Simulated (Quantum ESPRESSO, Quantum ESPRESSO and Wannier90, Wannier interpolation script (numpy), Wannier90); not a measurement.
# 1T OsCl2 monolayer: spin Hall conductivity from Wannier functions

Aim: the intrinsic spin Hall conductivity of 1T OsCl2 monolayer and its change with filling.

Method: PBE, plane waves, spinors with spin–orbit coupling; Wannier interpolation, in Quantum ESPRESSO and Wannier90.

Most raw output is cut from this account.

## Step 1: The structure

The cell holds 3 atoms: 1 Os and 2 Cl. Cell: a = 3.375 Å, b = 3.375 Å, c = 15.840 Å, α = 90.0°, β = 90.0°, γ = 120.0°. own sheet built from covalent radii, 13 A of vacuum; start for a relaxation. Vacuum lies along c.

 

## Step 2: Coarse relaxation

The built sheet is only a guess, so atoms and in-plane cell are relaxed first, cheaply: no spin–orbit coupling and a coarse mesh. The height of the cell is held.

Contents of relax.in:

```
&control
  calculation = 'vc-relax', prefix = 'w', outdir = './tmp', pseudo_dir = './pseudo', forc_conv_thr = 2e-03, etot_conv_thr = 1e-5, nstep = 45
/
&system
  ibrav = 0, nat = 3, ntyp = 2
  ecutwfc = 67
  occupations = 'smearing', smearing = 'fd', degauss = 0.003675
  nspin = 2
  starting_magnetization(1) = 0.188
/
&electrons
  conv_thr = 1e-09, mixing_beta = 0.4, electron_maxstep = 100
/
&ions
/
&cell
  cell_dofree = '2Dxy', press_conv_thr = 2.0
/
CELL_PARAMETERS angstrom
 3.3751200000 0.0000000000 0.0000000000
 -1.6875600000 2.9229400000 0.0000000000
 0.0000000000 0.0000000000 15.8400000000
ATOMIC_SPECIES
 Os 1.0 Os.upf
 Cl 1.0 Cl.upf
ATOMIC_POSITIONS crystal
 Os 0.0000000000 0.0000000000 0.5000000000
 Cl 0.3333333300 0.6666666700 0.5896111500
 Cl 0.6666666700 0.3333333300 0.4103888500
K_POINTS automatic
 6 6 1 0 0 0
```

Run with:

```bash
$ OMP_NUM_THREADS=1 mpirun -n 4 pw.x -nk 4 -in relax.in > relax.out
```

Run time: 2.5 min. Hardware: 4 MPI ranks of Arm Neoverse V2, shared host.

Over 10 geometries the lattice constant goes from 3.375 to 3.635 Å and the thickness between the outer atoms from 2.84 to 2.34 Å; the total force ends at 0.018 eV/Å.

## Step 3: Relaxation

A finer mesh and a tighter force limit carry the relaxation on; a new start also renews the basis for the changed cell.

Contents of relax.in:

```
&control
  calculation = 'vc-relax', prefix = 'w', outdir = './tmp', pseudo_dir = './pseudo', forc_conv_thr = 4e-04, etot_conv_thr = 1e-5, nstep = 45
/
&system
  ibrav = 0, nat = 3, ntyp = 2
  ecutwfc = 67
  occupations = 'smearing', smearing = 'fd', degauss = 0.003675
  nspin = 2
  starting_magnetization(1) = 0.188
/
&electrons
  conv_thr = 1e-09, mixing_beta = 0.4, electron_maxstep = 100
/
&ions
/
&cell
  cell_dofree = '2Dxy', press_conv_thr = 0.5
/
CELL_PARAMETERS angstrom
 3.6345222093 0.0000000000 0.0000000000
 -1.8172611047 3.1475885639 0.0000000000
 0.0000000000 0.0000000000 15.8400000000
ATOMIC_SPECIES
 Os 1.0 Os.upf
 Cl 1.0 Cl.upf
ATOMIC_POSITIONS crystal
 Os -0.0000000000 0.0000000000 0.5000000000
 Cl 0.3333333333 0.6666666667 0.5738634887
 Cl 0.6666666667 0.3333333333 0.4261365113
K_POINTS automatic
 7 7 1 0 0 0
```

The job ended after 2.2 min (4 MPI ranks; 8.9 min of CPU time).

Over 9 geometries the lattice constant goes from 3.635 to 3.650 Å and the thickness between the outer atoms from 2.34 to 2.33 Å; the total force ends at 0.0052 eV/Å.

## Step 4: Self-consistent run

Anomalous and spin Hall currents need spin–orbit coupling here, so the states are spinors from the start. The run fixes the density and the energy scale for the windows of the Wannier step. With the coupling on, the direction of the moments lowers the symmetry and decides which components may be finite.

Starting order: parallel moments, majority spin along (0.00, 0.00, 1.00).

Contents of scf.in:

```
&control
  calculation = 'scf', prefix = 'w', outdir = './tmp', pseudo_dir = './pseudo'
/
&system
  ibrav = 0, nat = 3, ntyp = 2
  ecutwfc = 63
  occupations = 'smearing', smearing = 'fd', degauss = 0.003675
  nbnd = 39
  noncolin = .true., lspinorb = .true.
  starting_magnetization(1) = 0.188, angle1(1) = 0.0000, angle2(1) = 0.0000
/
&electrons
  conv_thr = 1e-09, mixing_beta = 0.7, mixing_mode = 'plain', electron_maxstep = 100
/
CELL_PARAMETERS angstrom
 3.65023788 0.00000000 0.00000000
 -1.82511894 3.16119874 0.00000000
 0.00000000 0.00000000 15.84000000
ATOMIC_SPECIES
 Os 1.0 Os.upf
 Cl 1.0 Cl.upf
ATOMIC_POSITIONS crystal
 Os -0.00000000 -0.00000000 0.50000000
 Cl 0.33333333 0.66666667 0.57347765
 Cl 0.66666667 0.33333333 0.42652235
K_POINTS automatic
 9 9 1 0 0 0
```

Run with:

```bash
$ OMP_NUM_THREADS=1 mpirun -n 4 pw.x -nk 4 -in scf.in > scf.out
```

The job ended after 73 s (4 MPI ranks).

This step gave:

```
Fermi energy           : 0.9752 eV
magnetization          : 0, 0, 0 μB
absolute magnetization : 0 μB
```

The spin moment in the sphere vanishes on all atoms.

The moments are lost.

## Step 5: Reference path

A path that lies mostly off the mesh serves as the test of the interpolation.

Contents of bands.in:

```
&control
  calculation = 'bands', prefix = 'w', outdir = './tmp', pseudo_dir = './pseudo', verbosity = 'low'
/
&system
  ibrav = 0, nat = 3, ntyp = 2
  ecutwfc = 63
  occupations = 'smearing', smearing = 'fd', degauss = 0.003675
  nbnd = 39
  noncolin = .true., lspinorb = .true.
  starting_magnetization(1) = 0.188, angle1(1) = 0.0000, angle2(1) = 0.0000
/
&electrons
  conv_thr = 1e-09, mixing_beta = 0.7, mixing_mode = 'plain', electron_maxstep = 100, diago_full_acc = .true.
/
CELL_PARAMETERS angstrom
 3.65023788 0.00000000 0.00000000
 -1.82511894 3.16119874 0.00000000
 0.00000000 0.00000000 15.84000000
ATOMIC_SPECIES
 Os 1.0 Os.upf
 Cl 1.0 Cl.upf
ATOMIC_POSITIONS crystal
 Os -0.00000000 -0.00000000 0.50000000
 Cl 0.33333333 0.66666667 0.57347765
 Cl 0.66666667 0.33333333 0.42652235
K_POINTS crystal_b
4
 0.00000000 0.00000000 0.00000000 10
 0.50000000 0.00000000 0.00000000 10
 0.33333333 0.33333333 0.00000000 10
 0.00000000 0.00000000 0.00000000 10
```

Run with:

```bash
$ OMP_NUM_THREADS=1 mpirun -n 4 pw.x -nk 4 -in bands.in > bands.out
```

Run time: 17 s. Hardware: 4 MPI ranks.

The run ended with an error.

## Step 6: States on the Wannier mesh

This interface needs every point of a uniform mesh, without symmetry, and many empty states for the outer window.

Contents of nscf.in:

```
&control
  calculation = 'nscf', prefix = 'w', outdir = './tmp', pseudo_dir = './pseudo', verbosity = 'low'
/
&system
  ibrav = 0, nat = 3, ntyp = 2
  ecutwfc = 63
  occupations = 'smearing', smearing = 'fd', degauss = 0.003675
  nbnd = 102
  noncolin = .true., lspinorb = .true.
  starting_magnetization(1) = 0.188, angle1(1) = 0.0000, angle2(1) = 0.0000
  nosym = .true., noinv = .true.
/
&electrons
  conv_thr = 1e-09, mixing_beta = 0.7, mixing_mode = 'plain', electron_maxstep = 100, diago_full_acc = .true.
/
CELL_PARAMETERS angstrom
 3.65023788 0.00000000 0.00000000
 -1.82511894 3.16119874 0.00000000
 0.00000000 0.00000000 15.84000000
ATOMIC_SPECIES
 Os 1.0 Os.upf
 Cl 1.0 Cl.upf
ATOMIC_POSITIONS crystal
 Os -0.00000000 -0.00000000 0.50000000
 Cl 0.33333333 0.66666667 0.57347765
 Cl 0.66666667 0.33333333 0.42652235
K_POINTS crystal
16
 0.0000000000 0.0000000000 0.0000000000 0.06250000
 0.0000000000 0.2500000000 0.0000000000 0.06250000
 0.0000000000 0.5000000000 0.0000000000 0.06250000
 ... (the rest of the uniform mesh)
```

Run with:

```bash
$ OMP_NUM_THREADS=1 mpirun -n 4 pw.x -nk 4 -in nscf.in > nscf.out
```

It took 3.8 min on 4 MPI ranks; 15 min of CPU time.

## Step 7: The interface to Wannier90

Overlaps between neighbouring points give spreads and the position operator; the spin matrices serve the spin current.

Contents of pw2wan.in:

```
&inputpp
  outdir = './tmp', prefix = 'w', seedname = 'w'
  write_mmn = .true., write_amn = .true., write_spn = .true., spn_formatted = .true.
/
```

Run with:

```bash
$ OMP_NUM_THREADS=1 mpirun -n 4 pw2wannier90.x -in pw2wan.in > pw2wannier90.out
```

It took 27 s on 4 MPI ranks.

## Step 8: Wannier90

Wannier90 first disentangles the subspace, then fixes the gauge.

Contents of w.win:

```
num_wann = 28
num_bands = 94
exclude_bands = 1-8
dis_win_max = 18.93
dis_froz_max = 4.17
dis_num_iter = 200
dis_conv_tol = 1e-7
dis_mix_ratio = 0.8
num_iter = 200
conv_tol = 1e-6
conv_window = 4
num_print_cycles = 50
guiding_centres = true
spinors = true
spn_formatted = true
write_u_matrices = true
begin projections
f=-0.000000,-0.000000,0.500000:s;d
f=0.333333,0.666667,0.573478:s;p
f=0.666667,0.333333,0.426522:s;p
end projections
begin unit_cell_cart
ang
 3.65023788 0.00000000 0.00000000
 -1.82511894 3.16119874 0.00000000
 0.00000000 0.00000000 15.84000000
end unit_cell_cart
begin atoms_frac
Os -0.00000000 -0.00000000 0.50000000
Cl 0.33333333 0.66666667 0.57347765
Cl 0.66666667 0.33333333 0.42652235
end atoms_frac
mp_grid = 4 4 1
begin kpoints
 0.0000000000 0.0000000000 0.0000000000
 0.0000000000 0.2500000000 0.0000000000
 0.0000000000 0.5000000000 0.0000000000
 ... (the rest of the uniform mesh)
end kpoints
```

Run with:

```bash
$ OMP_NUM_THREADS=1 mpirun -n 4 wannier90.x w > wannier90.out
```

Read from the output:

* gauge-invariant spread: 29.85 Å²
* diagonal spread: 0.01016 Å²
* off-diagonal spread: 4.500 Å²
* total spread: 34.37 Å²

## Step 9: Interpolation on dense meshes

Now the model is summed over the zone. Several meshes show the convergence; the finer ones use the symmetry of the state to skip equivalent points.

A script takes Wannier90's subspace and gauge as they are, with no iterations of its own, and reads the exact spin matrices. Pairs of states closer than 0.02 eV are damped in the spin and orbital sums (the key broadening serves the optics alone). Meshes are rounded to multiples of the Wannier mesh, and the results are averaged over the point group, which imposes its zeros and equalities. The cell holds 15.8 Å along the normal, vacuum included. Logs give S/cm of that cell; tables and results give the sheet's conductance, and components with a current or field along the normal have no meaning. The axis is that of the majority spin, which the programs print as a positive magnetization.

Contents of berry.in:

```
seed = w
model = wannier90
reduce_mesh = true
fermi_energy = 0.96305
temperature = 100
threads = 4
meshes = 52 52 1  112 112 1  164 164 1
outer_window = -18.15 18.93
frozen_window = -18.15 4.17
broadening = 0.05
filled_bands = 22
```

Run with:

```bash
$ python berry.py berry.in
```

Run time: 3.8 s. Hardware: 4 threads; peak memory 0.15 GiB.

The model could not be held against a path, so its sums are not taken as properties.

This step gave:

```
least singular value of the projections : 0.2298
```

## Step 10: Outcome

```json
{
 "Hall conductivities": "none obtained"
}
```

No Hall value is taken from this chain: the model could not be checked on a path, as told above.

[Logs and program files are shortened in this print: banners, set-up blocks, solver, clock and traceback lines can be left out without a mark of their own.]

[Logs are printed without paths, hosts, clocks, repeated set-up lines and the standing remarks that a program may print on its own settings, such as how far it seeks lower states.]

[Hosts, paths, dates, database ids (printed as entryN), source tags and the programs' standing remarks are cut or masked in the printed files.]

[Where a cell is said to come from a database of computed structures, the database is the Materials Project.]

[Lattice constants of own cells that a recipe calls measured were typed without a cited source.]

[This study's Quantum ESPRESSO runs used version 7.5.]
